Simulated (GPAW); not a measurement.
Entries from a set of simulations; values are calculated unless marked as measured.

### A Ga chain with a Se atom on top of one atom: transmission at several levels

The cell holds 12 atoms: 11 Ga and 1 Se. Cell: a = 9.000 Å, b = 9.000 Å, c = 28.050 Å, α = 90.0°, β = 90.0°, γ = 90.0°. Regions: left lead, 5 atoms (5 Ga); channel, 2 atoms (1 Ga and 1 Se); right lead, 5 atoms (5 Ga). Vacuum lies along a and b. The structure is stacked along c, and the current runs across the ab planes.

```xyz
12
Lattice="9.0000 0.0000 0.0000 0.0000 9.0000 0.0000 0.0000 0.0000 28.0500" Properties=species:S:1:pos:R:3
Ga    4.5000    4.5000    1.2750
Ga    4.5000    4.5000    3.8250
Ga    4.5000    4.5000    6.3750
Ga    4.5000    4.5000    8.9250
Ga    4.5000    4.5000   11.4750
Ga    4.5000    4.5000   14.0250
Se    6.7584    4.5000   14.0250
Ga    4.5000    4.5000   16.5750
Ga    4.5000    4.5000   19.1250
Ga    4.5000    4.5000   21.6750
Ga    4.5000    4.5000   24.2250
Ga    4.5000    4.5000   26.7750
```

```
method                                             : GPAW LCAO, PAW setups; Landauer transmission from Green's functions with principal layers (ASE), zero bias (and 1 further level or step)
program                                            : GPAW 26.7.0
settings of one run                                : DZP basis, PBE, grid spacing 0.2 Å, smearing width 0.1 eV, energies (-2, 2, 0.05) eV, broadening 0.0001 eV, 1×1×3 SCF mesh, 15 k-points along the leads, period 7.65 Å, temperature 77 K, bias (0.1, 0.2, 0.5, 1, 1.5, 2) V
cost                                               : 6 runs, 3.7 min in all on 1 thread of Intel Xeon Platinum 8488C (Sapphire Rapids), shared host (the runs of this entry)
notes                                              : The geometry was built from estimated bond lengths and not relaxed, so the numbers describe this model structure. The run had no spin polarisation, so a magnetic state, which chains and small molecules with open shells often have, wasn’t tested. The currents use the zero-bias T(E) throughout, which holds only while the bias is small against the distance to the nearest feature.
conductance                                        : 1.15 G₀
transmission at the Fermi level, mean of the spins : 1.15
thermopower                                        : about 0 (under 1.5 μV/K)
```

In the dzp basis the junction conducts 1.15 G₀ at 77 K, with T = 1.15 a spin at the Fermi level; the sz basis reaches that conductance within 10 %. At the Fermi level two eigenchannels carry the current (1.00 and 0.15).

[Logs are printed without paths, hosts, clocks, repeated set-up lines and the standing remarks that a program may print on its own settings, such as how far it seeks lower states.]

[Hosts, paths, dates, database ids (printed as entryN), source tags and the programs' standing remarks are cut or masked in the printed files.]
